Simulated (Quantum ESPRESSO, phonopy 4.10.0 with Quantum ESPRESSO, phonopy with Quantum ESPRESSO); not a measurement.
# MoS2, 3 layers: zone-centre modes from displaced atoms

Is this structure of MoS2, 3 layers stable at the zone centre?

Calculated with Quantum ESPRESSO 7.5; DFT PBEsol+D3, plane waves, GBRV ultrasoft pseudopotentials (first level).

Report form: the programs' logs are mostly left out.

### 1. Set-up

The cell holds 9 atoms: 3 Mo and 6 S. Cell: a = 3.160 Å, b = 3.160 Å, c = 30.440 Å, α = 90.0°, β = 90.0°, γ = 120.0°. Vacuum lies along c.

### 2. Relaxing the cell, Quantum ESPRESSO PBEsol+D3

A level has its own equilibrium cell, which is sought here; levels that aren't relaxed below take the first one's cell. Plane waves with GBRV ultrasoft potentials: the basis doesn't move with the atoms and converges with the cutoff.

relax.py reads:

```python
import os
import numpy as np
from ase.io import read, write
from ase.calculators.espresso import Espresso, EspressoProfile
from ase.constraints import FixSymmetry
from ase.optimize import BFGS
from ase.filters import FrechetCellFilter

def calculator(label):
    return Espresso(profile=EspressoProfile(command='mpirun -n 16 pw.x -nk 16', pseudo_dir=os.path.abspath('pseudo')), directory=label,
                    pseudopotentials={'Mo': 'Mo.upf', 'S': 'S.upf'}, kpts=(9, 9, 1),
                    input_data=dict(ecutwfc=54.0, ecutrho=324.0, occupations='smearing', smearing='gaussian', degauss=0.002, conv_thr=1e-10,
                                    mixing_beta=0.7, electron_maxstep=200, tprnfor=True, tstress=True, vdw_corr='dft-d3', dftd3_version=3))

atoms = read('POSCAR')
atoms.set_constraint(FixSymmetry(atoms, symprec=1e-3))
atoms.calc = calculator('relax')
opt = BFGS(FrechetCellFilter(atoms, mask=[1, 1, 0, 0, 0, 1]), trajectory='relax.traj')
if not opt.run(fmax=0.002, steps=80):
    raise RuntimeError('relaxation not converged')
print('cell', atoms.cell.cellpar().round(4), 'volume per atom', round(atoms.get_volume() / len(atoms), 4))
```

POSCAR reads:

```
Mo S 
 1.0000000000000000
     1.5800000000000001   -2.7366402759588260    0.0000000000000000
     1.5800000000000001    2.7366402759588260    0.0000000000000000
     0.0000000000000000    0.0000000000000000   30.4400000000000013
 Mo  S  
   3   6
Direct
  0.3333333333333332  0.6666666666666665  0.2979632063074902
  0.6666666666666665  0.3333333333333333  0.5000000000000000
  0.3333333333333332  0.6666666666666665  0.7020367936925099
  0.6666666666666665  0.3333333333333333  0.3495400788436268
  0.6666666666666665  0.3333333333333333  0.2463863337713535
  0.3333333333333332  0.6666666666666665  0.5515768725361366
  0.3333333333333332  0.6666666666666665  0.4484231274638634
  0.6666666666666665  0.3333333333333333  0.7536136662286466
  0.6666666666666665  0.3333333333333333  0.6504599211563732
```

Run with:

```sh
> python relax.py
```

Wall time 9.3 min (16 MPI ranks of Arm Neoverse V2, shared host); 2.5 h of CPU time.

Relaxation path:

| step | energy less that of the first step (eV) | largest force (eV/Å) | volume (Å³) |
| --- | --- | --- | --- |
| 1 | 0.0000 | 0.4049 | 263.24 |
| 2 | -0.0164 | 0.2860 | 262.85 |
| 3 | -0.0385 | 0.1079 | 261.49 |
| 4 | -0.0402 | 0.1061 | 261.28 |
| 5 | -0.0543 | 0.0262 | 257.67 |
| 6 | -0.0544 | 0.0180 | 257.69 |
| 7 | -0.0544 | 0.0330 | 257.71 |
| 8 | -0.0545 | 0.0504 | 257.72 |
| 9 | -0.0548 | 0.0816 | 257.75 |
| 10 | -0.0552 | 0.1132 | 257.78 |
| 11 | -0.0561 | 0.1260 | 257.83 |
| 12 | -0.0572 | 0.1005 | 257.87 |
| 13 | -0.0583 | 0.0894 | 257.91 |
| 14 | -0.0588 | 0.0479 | 257.91 |
| 15 | -0.0589 | 0.0280 | 257.92 |
| 16 | -0.0590 | 0.0137 | 257.92 |
| 17 | -0.0590 | 0.0027 | 257.93 |
| 18 | -0.0590 | 0.0003 | 257.93 |

| cell as run | before | after | change |
| --- | --- | --- | --- |
| a (Å) | 3.160 | 3.128 | -1.0 % |
| b (Å) | 3.160 | 3.128 | -1.0 % |

The atoms that moved most (Å, along periodic axes as changes of fractional coordinates times the final cell, across vacuum about the mean position):

| atom | dx | dy | dz | length |
| --- | --- | --- | --- | --- |
| S8 | 0.000 | 0.000 | -0.122 | 0.122 |
| S5 | 0.000 | 0.000 | 0.122 | 0.122 |
| Mo1 | 0.000 | 0.000 | 0.112 | 0.112 |
| Mo3 | 0.000 | 0.000 | -0.112 | 0.112 |
| S4 | 0.000 | 0.000 | 0.101 | 0.101 |
| S9 | 0.000 | 0.000 | -0.101 | 0.101 |
| S7 | 0.000 | 0.000 | 0.011 | 0.011 |
| S6 | 0.000 | 0.000 | -0.011 | 0.011 |

Final coordinates:

```cif
data_structure
_symmetry_space_group_name_H-M 'P 1'
_symmetry_Int_Tables_number 1
_cell_length_a 3.1280
_cell_length_b 3.1280
_cell_length_c 30.4400
_cell_angle_alpha 90.000
_cell_angle_beta 90.000
_cell_angle_gamma 120.000
_cell_volume 257.93
loop_
_atom_site_label
_atom_site_type_symbol
_atom_site_fract_x
_atom_site_fract_y
_atom_site_fract_z
_atom_site_occupancy
Mo1 Mo 0.33333 0.66667 0.30163 1
Mo2 Mo 0.66667 0.33333 0.50000 1
Mo3 Mo 0.33333 0.66667 0.69837 1
S4 S 0.66667 0.33333 0.35287 1
S5 S 0.66667 0.33333 0.25040 1
S6 S 0.33333 0.66667 0.55123 1
S7 S 0.33333 0.66667 0.44877 1
S8 S 0.66667 0.33333 0.74960 1
S9 S 0.66667 0.33333 0.64713 1
```

Numbers from this step:

| Item | Value |
| --- | --- |
| area per atom | 0.941 Å² |

The cutoff is raised for this step, since the stress converges more slowly than the forces and a low one would shrink the cell.

### 3. Forces on displaced atoms, Quantum ESPRESSO PBEsol+D3 (own cell)

At the zone centre all cells move alike, so single atoms of the unit cell are moved, by 0.02 Å along the few directions that symmetry leaves unlike. In this tall cell the chosen directions point almost along c, so the in-plane shifts are only some thousandths of an Å and the in-plane and shear modes carry more noise.

forces.py reads:

```python
import os
import numpy as np
from ase.io import read, write
from ase.calculators.espresso import Espresso, EspressoProfile
from glob import glob

def calculator(label):
    return Espresso(profile=EspressoProfile(command='mpirun -n 16 pw.x -nk 16', pseudo_dir=os.path.abspath('pseudo')), directory=label,
                    pseudopotentials={'Mo': 'Mo.upf', 'S': 'S.upf'}, kpts=(9, 9, 1),
                    input_data=dict(ecutwfc=40.0, ecutrho=240.0, occupations='smearing', smearing='gaussian', degauss=0.002, conv_thr=1e-10,
                                    mixing_beta=0.7, electron_maxstep=200, tprnfor=True, tstress=False, vdw_corr='dft-d3', dftd3_version=3))

forces = []
for name in sorted(glob('POSCAR-*')):
    atoms = read(name, format='vasp')
    atoms.calc = calculator(name.replace('POSCAR', 'disp'))
    forces.append(atoms.get_forces())
    print(name, 'energy', round(atoms.get_potential_energy(), 6), 'eV  largest force', round(float(abs(forces[-1]).max()), 5), 'eV/A', flush=True)
np.save('forces.npy', np.array(forces))
```

POSCAR reads:

```
Mo S 
 1.0000000000000000
     1.5639924001583134   -2.7089142997257936    0.0000000000000000
     1.5639924001583134    2.7089142997257936    0.0000000000000000
     0.0000000000000000    0.0000000000000000   30.4400000000000013
 Mo  S  
   3   6
Direct
  0.3333333333333333  0.6666666666666666  0.3016348000000000
  0.6666666666666666  0.3333333333333333  0.5000000000000000
  0.3333333333333333  0.6666666666666666  0.6983652000000000
  0.6666666666666666  0.3333333333333333  0.3528717000000001
  0.6666666666666666  0.3333333333333333  0.2503976000000000
  0.3333333333333333  0.6666666666666666  0.5512262000000000
  0.3333333333333333  0.6666666666666666  0.4487738000000000
  0.6666666666666666  0.3333333333333333  0.7496024000000000
  0.6666666666666666  0.3333333333333333  0.6471283000000000
```

displace.py reads:

```python
import phonopy
from phonopy.interface.calculator import read_crystal_structure, write_supercells_with_displacements

cell, info = read_crystal_structure('POSCAR', interface_mode='vasp')
ph = phonopy.Phonopy(cell, supercell_matrix=[1, 1, 1], primitive_matrix='P')
ph.generate_displacements(distance=0.02)
write_supercells_with_displacements('vasp', ph.supercell, ph.supercells_with_displacements)
ph.save('phonopy_disp.yaml')
print(len(ph.supercells_with_displacements), 'displaced supercells of', len(ph.supercell), 'atoms')
```

Run with:

```sh
> python displace.py
> python forces.py
```

Elapsed: 7.2 min, on 16 MPI ranks.

The largest force components lie between 0.35 and 0.64 eV/Å. The forces are taken at 40 Ry, well under the cutoff of the relaxation, so they carry a larger basis error.

### 4. From forces to phonons, Quantum ESPRESSO PBEsol+D3 (own cell)

Forces over shifts give the constants, symmetry fills in the rest, and the drift of the forces is removed so that the acoustic modes vanish at Γ.

phonons.py reads:

```python
import numpy as np
import phonopy

ph = phonopy.load('phonopy_disp.yaml', produce_fc=False, is_nac=False)
f = np.load('forces.npy')
ph.forces = f - f.mean(axis=1, keepdims=True)
ph.produce_force_constants()
ph.symmetrize_force_constants()
ph.run_qpoints([[0, 0, 0]])
print('THz', np.round(ph.qpoints.frequencies[0], 3))
ph.set_irreps([0, 0, 0], degeneracy_tolerance=0.05)
ph.show_irreps()
```

Run with:

```sh
> python phonons.py
```

Numbers from this step:

```
highest optical zone-centre mode (no LO-TO term) : 475.0 cm⁻¹
lowest optical zone-centre mode                  : 21.58 cm⁻¹
```

No LO-TO term; unit eigenvectors of the mass-weighted matrix. The modes at Γ (shares of kinetic energy by element, %):

| mode | frequency (cm⁻¹) | Mo % | S % |
| --- | --- | --- | --- |
| 1 | 0.0 | 60 | 40 |
| 2 | 0.0 | 60 | 40 |
| 3 | 0.0 | 60 | 40 |
| 4 | 21.6 | 60 | 40 |
| 5 | 21.6 | 60 | 40 |
| 6 | 28.3 | 60 | 40 |
| 7 | 34.3 | 60 | 40 |
| 8 | 34.3 | 60 | 40 |
| 9 | 48.5 | 61 | 39 |
| 10 | 287.4 | 0 | 100 |
| 11 | 287.4 | 0 | 100 |
| 12 | 288.3 | 0 | 100 |
| 13 | 288.3 | 0 | 100 |
| 14 | 289.4 | 0 | 100 |
| 15 | 289.4 | 0 | 100 |
| 16 | 388.6 | 40 | 60 |
| 17 | 388.6 | 40 | 60 |
| 18 | 389.4 | 40 | 60 |
| 19 | 389.4 | 40 | 60 |
| 20 | 389.6 | 40 | 60 |
| 21 | 389.6 | 40 | 60 |
| 22 | 406.7 | 0 | 100 |
| 23 | 408.5 | 0 | 100 |
| 24 | 411.1 | 0 | 100 |
| 25 | 472.8 | 40 | 60 |
| 26 | 474.6 | 40 | 60 |
| 27 | 475.0 | 39 | 61 |

Displacements in mode 4 (21.6 cm⁻¹), the largest set to 1:
```
Mo1 -0.99  0.19  0.00
Mo2  0.00  0.00  0.00
Mo3  0.99 -0.19  0.00
S4  -0.99  0.19  0.00
S5  -1.00  0.19  0.00
S6   0.01  0.00  0.00
S7  -0.01  0.00  0.00
S8   1.00 -0.19  0.00
S9   0.99 -0.19  0.00
```

Displacements in mode 21 (389.6 cm⁻¹), the largest set to 1:
```
Mo1 -0.03 -0.66  0.00
Mo2  0.00  0.00  0.00
Mo3  0.03  0.66  0.00
S4   0.04  0.98  0.00
S5   0.04  1.00  0.00
S6   0.00  0.00  0.00
S7   0.00  0.00  0.00
S8  -0.04 -1.00  0.00
S9  -0.04 -0.98  0.00
```

The lowest optical mode at Γ lies at 22 cm⁻¹. The 6 lowest optical modes, in which whole layers slide or breathe, lie at 22, 28, 34 and 48 cm⁻¹.

### 5. Relaxing the cell, Quantum ESPRESSO LDA

A level has its own equilibrium cell, which is sought here; levels that aren't relaxed below take the first one's cell. Plane waves with JTH PAW potentials: the basis doesn't move with the atoms and converges with the cutoff.

The potential files change with the level, under the same file names as before.

This step: DFT LDA, scalar-relativistic, plane waves, JTH PAW pseudopotentials (Quantum ESPRESSO 7.5).

relax.py: that of step 2 with these lines changed.

```diff
@@ -11,4 +11,4 @@
                     pseudopotentials={'Mo': 'Mo.upf', 'S': 'S.upf'}, kpts=(9, 9, 1),
-                    input_data=dict(ecutwfc=54.0, ecutrho=324.0, occupations='smearing', smearing='gaussian', degauss=0.002, conv_thr=1e-10,
-                                    mixing_beta=0.7, electron_maxstep=200, tprnfor=True, tstress=True, vdw_corr='dft-d3', dftd3_version=3))
+                    input_data=dict(ecutwfc=54.0, ecutrho=270.0, occupations='smearing', smearing='gaussian', degauss=0.002, conv_thr=1e-10,
+                                    mixing_beta=0.7, electron_maxstep=200, tprnfor=True, tstress=True))
```

POSCAR is that of step 3.

Run with:

```sh
> python relax.py
```

It took 3.2 min on 16 MPI ranks.

Relaxation path:

| step | energy less that of the first step (eV) | largest force (eV/Å) | volume (Å³) |
| --- | --- | --- | --- |
| 1 | 0.0000 | 0.1932 | 257.93 |
| 2 | -0.0023 | 0.1254 | 257.83 |
| 3 | -0.0046 | 0.0247 | 257.56 |
| 4 | -0.0046 | 0.0129 | 257.53 |
| 5 | -0.0047 | 0.0329 | 257.34 |
| 6 | -0.0048 | 0.0418 | 257.20 |
| 7 | -0.0049 | 0.0265 | 256.95 |
| 8 | -0.0049 | 0.0079 | 256.89 |
| 9 | -0.0049 | 0.0011 | 256.90 |

| cell as run | before | after | change |
| --- | --- | --- | --- |
| a (Å) | 3.128 | 3.122 | -0.2 % |
| b (Å) | 3.128 | 3.122 | -0.2 % |

Final coordinates:

```
CELL_PARAMETERS angstrom
1.56086 -2.70349 0.00000
1.56086 2.70349 0.00000
0.00000 0.00000 30.44000
ATOMIC_POSITIONS crystal
Mo 0.33333 0.66667 0.30161
Mo 0.66667 0.33333 0.50000
Mo 0.33333 0.66667 0.69839
S 0.66667 0.33333 0.35269
S 0.66667 0.33333 0.25063
S 0.33333 0.66667 0.55107
S 0.33333 0.66667 0.44893
S 0.66667 0.33333 0.74937
S 0.66667 0.33333 0.64731
```

Numbers from this step:

| Item | Value |
| --- | --- |
| area per atom | 0.938 Å² |

The cutoff is raised for this step, since the stress converges more slowly than the forces and a low one would shrink the cell.

### 6. Displaced cells, Quantum ESPRESSO LDA (own cell)

In this tall cell the chosen directions point almost along c, so the in-plane shifts are only some thousandths of an Å and the in-plane and shear modes carry more noise.

forces.py: that of step 3 with these lines changed.

```diff
@@ -9,4 +9,4 @@
                     pseudopotentials={'Mo': 'Mo.upf', 'S': 'S.upf'}, kpts=(9, 9, 1),
-                    input_data=dict(ecutwfc=40.0, ecutrho=240.0, occupations='smearing', smearing='gaussian', degauss=0.002, conv_thr=1e-10,
-                                    mixing_beta=0.7, electron_maxstep=200, tprnfor=True, tstress=False, vdw_corr='dft-d3', dftd3_version=3))
+                    input_data=dict(ecutwfc=40.0, ecutrho=200.0, occupations='smearing', smearing='gaussian', degauss=0.002, conv_thr=1e-10,
+                                    mixing_beta=0.7, electron_maxstep=200, tprnfor=True, tstress=False))
```

POSCAR reads:

```
Mo S 
 1.0000000000000000
     1.5608606107582170   -2.7034898813662211    0.0000000000000000
     1.5608606107582170    2.7034898813662211    0.0000000000000000
     0.0000000000000000    0.0000000000000000   30.4400000000000013
 Mo  S  
   3   6
Direct
  0.3333333333333331  0.6666666666666665  0.3016124000000001
  0.6666666666666666  0.3333333333333334  0.5000000000000000
  0.3333333333333331  0.6666666666666665  0.6983876000000000
  0.6666666666666666  0.3333333333333334  0.3526884000000000
  0.6666666666666666  0.3333333333333334  0.2506345000000000
  0.3333333333333331  0.6666666666666665  0.5510652000000001
  0.3333333333333331  0.6666666666666665  0.4489348000000001
  0.6666666666666666  0.3333333333333334  0.7493655000000000
  0.6666666666666666  0.3333333333333334  0.6473116000000001
```

displace.py is that of step 3.

Run with:

```sh
> python displace.py
> python forces.py
```

Run time: 6.3 min. Hardware: 16 MPI ranks; 1.7 h of CPU time.

The largest force components lie between 0.35 and 0.64 eV/Å. The forces are taken at 40 Ry, well under the cutoff of the relaxation, so they carry a larger basis error.

### 7. From forces to phonons, Quantum ESPRESSO LDA (own cell)

phonons.py is that of step 4.

Run with:

```sh
> python phonons.py
```

Numbers from this step:

* highest optical zone-centre mode (no LO-TO term): 476.3 cm⁻¹
* lowest optical zone-centre mode: 17.72 cm⁻¹

No LO-TO term; unit eigenvectors of the mass-weighted matrix. Modes at Γ, with each element's share of the kinetic energy:

| mode | frequency (cm⁻¹) | Mo % | S % |
| --- | --- | --- | --- |
| 1 | 0.0 | 60 | 40 |
| 2 | 0.0 | 60 | 40 |
| 3 | 0.0 | 60 | 40 |
| 4 | 17.7 | 60 | 40 |
| 5 | 17.7 | 60 | 40 |
| 6 | 27.4 | 60 | 40 |
| 7 | 30.2 | 60 | 40 |
| 8 | 30.2 | 60 | 40 |
| 9 | 47.6 | 60 | 40 |
| 10 | 288.8 | 0 | 100 |
| 11 | 288.8 | 0 | 100 |
| 12 | 289.9 | 0 | 100 |
| 13 | 289.9 | 0 | 100 |
| 14 | 290.7 | 0 | 100 |
| 15 | 290.7 | 0 | 100 |
| 16 | 389.4 | 40 | 60 |
| 17 | 389.4 | 40 | 60 |
| 18 | 391.1 | 40 | 60 |
| 19 | 391.1 | 40 | 60 |
| 20 | 391.1 | 40 | 60 |
| 21 | 391.1 | 40 | 60 |
| 22 | 409.8 | 0 | 100 |
| 23 | 411.4 | 0 | 100 |
| 24 | 412.9 | 0 | 100 |
| 25 | 474.1 | 40 | 60 |
| 26 | 476.3 | 40 | 60 |
| 27 | 476.3 | 40 | 60 |

The highest optical mode goes from 475.0 cm⁻¹ in the first level to 476.3 cm⁻¹, in a cell 0.4 % smaller. The 6 lowest optical modes, in which whole layers slide or breathe, lie at 18, 27, 30 and 48 cm⁻¹.

### 8. Side by side: Quantum ESPRESSO PBEsol+D3 GBRV ultrasoft 40 (own cell) and Quantum ESPRESSO LDA JTH PAW 40 (own cell)

Modes are matched by rank at each shared wavevector, so modes of unlike symmetry can be paired where their order differs.

Worked out from the results:

```yaml
root_mean_square_difference: 2.21 cm⁻¹
largest_difference: 4.08 cm⁻¹
```

The 12 of 24 modes that differ most. Frequencies side by side:

| q (reciprocal lattice) | mode | Quantum ESPRESSO PBEsol+D3 GBRV ultrasoft 40 (own cell) (cm⁻¹) | Quantum ESPRESSO LDA JTH PAW 40 (own cell) (cm⁻¹) |
| --- | --- | --- | --- |
| 0 0 0 | 4 | 21.58 | 17.72 |
| 0 0 0 | 5 | 21.58 | 17.72 |
| 0 0 0 | 7 | 34.31 | 30.23 |
| 0 0 0 | 8 | 34.31 | 30.23 |
| 0 0 0 | 12 | 288.3 | 289.9 |
| 0 0 0 | 13 | 288.3 | 289.9 |
| 0 0 0 | 18 | 389.4 | 391.1 |
| 0 0 0 | 19 | 389.4 | 391.1 |
| 0 0 0 | 22 | 406.7 | 409.8 |
| 0 0 0 | 23 | 408.5 | 411.4 |
| 0 0 0 | 24 | 411.1 | 412.9 |
| 0 0 0 | 26 | 474.6 | 476.3 |

The largest difference on the solved modes is 4.1 cm⁻¹, 0.86 % of the first level's highest frequency, between 34 and 30 cm⁻¹ as paired by rank.

### 9. All levels side by side

Results and cost are set side by side.

Optical modes at the zone centre, no LO-TO term; the CPU times of displaced-cell rows hold their relaxation where they had one. Levels:

| level | volume (Å³/atom) | highest (cm⁻¹) | median (cm⁻¹) | lowest optical (cm⁻¹) | imaginary modes | CPU time (s) |
| --- | --- | --- | --- | --- | --- | --- |
| Quantum ESPRESSO PBEsol+D3 GBRV ultrasoft 40 (own cell) | 28.66 | 475 | 339 | 21.6 | 0 | 15702 |
| Quantum ESPRESSO LDA JTH PAW 40 (own cell) | 28.54 | 476.3 | 340.1 | 17.7 | 0 | 9076 |

The highest mode spans 475.0 to 476.3 cm⁻¹ over the rows.

### 10. Outcome

```json
{
  "space group after relaxation": "P-6m2",
  "highest and lowest optical mode, Quantum ESPRESSO PBEsol+D3 GBRV ultrasoft 40 (own cell)": "475 and 22 cm⁻¹",
  "highest and lowest optical mode, Quantum ESPRESSO LDA JTH PAW 40 (own cell)": "476 and 18 cm⁻¹",
  "highest optical zone-centre mode (no LO-TO term) (first level)": "475.0 cm⁻¹"
}
```

What this shows: With Quantum ESPRESSO PBEsol+D3 the optical modes of MoS2 at the zone centre run from 22 to 475 cm⁻¹, so it is stable at Γ. Each in its own relaxed cell, Quantum ESPRESSO LDA JTH PAW 40 misses Quantum ESPRESSO PBEsol+D3 GBRV ultrasoft 40 by 0.47 % of its highest frequency (root mean square). The rigid-layer modes lie at 22, 28, 34 and 48 cm⁻¹ with PBEsol+D3; 18, 27, 30 and 48 cm⁻¹ with LDA. The shear modes among them rest on in-plane shifts of a few thousandths of an Å and are less sure than the breathing modes. Where modes are paired by rank, a crossing of modes can hide larger changes than these shares show. No row of the table has an imaginary mode at the zone centre; other wavevectors were not solved. These are harmonic frequencies at zero temperature: anharmonic shifts and linewidths and thermal expansion are left out. The sheet is repeated along c with vacuum between and no cut of the Coulomb interaction. The slab follows the bulk's usual stacking. Volumes include the vacuum, so their changes are changes of area. Without a dispersion term the binding between layers is left to the functional's own error: LDA binds by chance, gradient-corrected functionals hardly bind.

[Host names and launcher messages were left out of these logs when they were recorded.]

[Logs are printed without paths, hosts, clocks, repeated set-up lines and the standing remarks that a program may print on its own settings, such as how far it seeks lower states.]

[Hosts, paths, dates, database ids (printed as entryN), source tags and the programs' standing remarks are cut or masked in the printed files.]
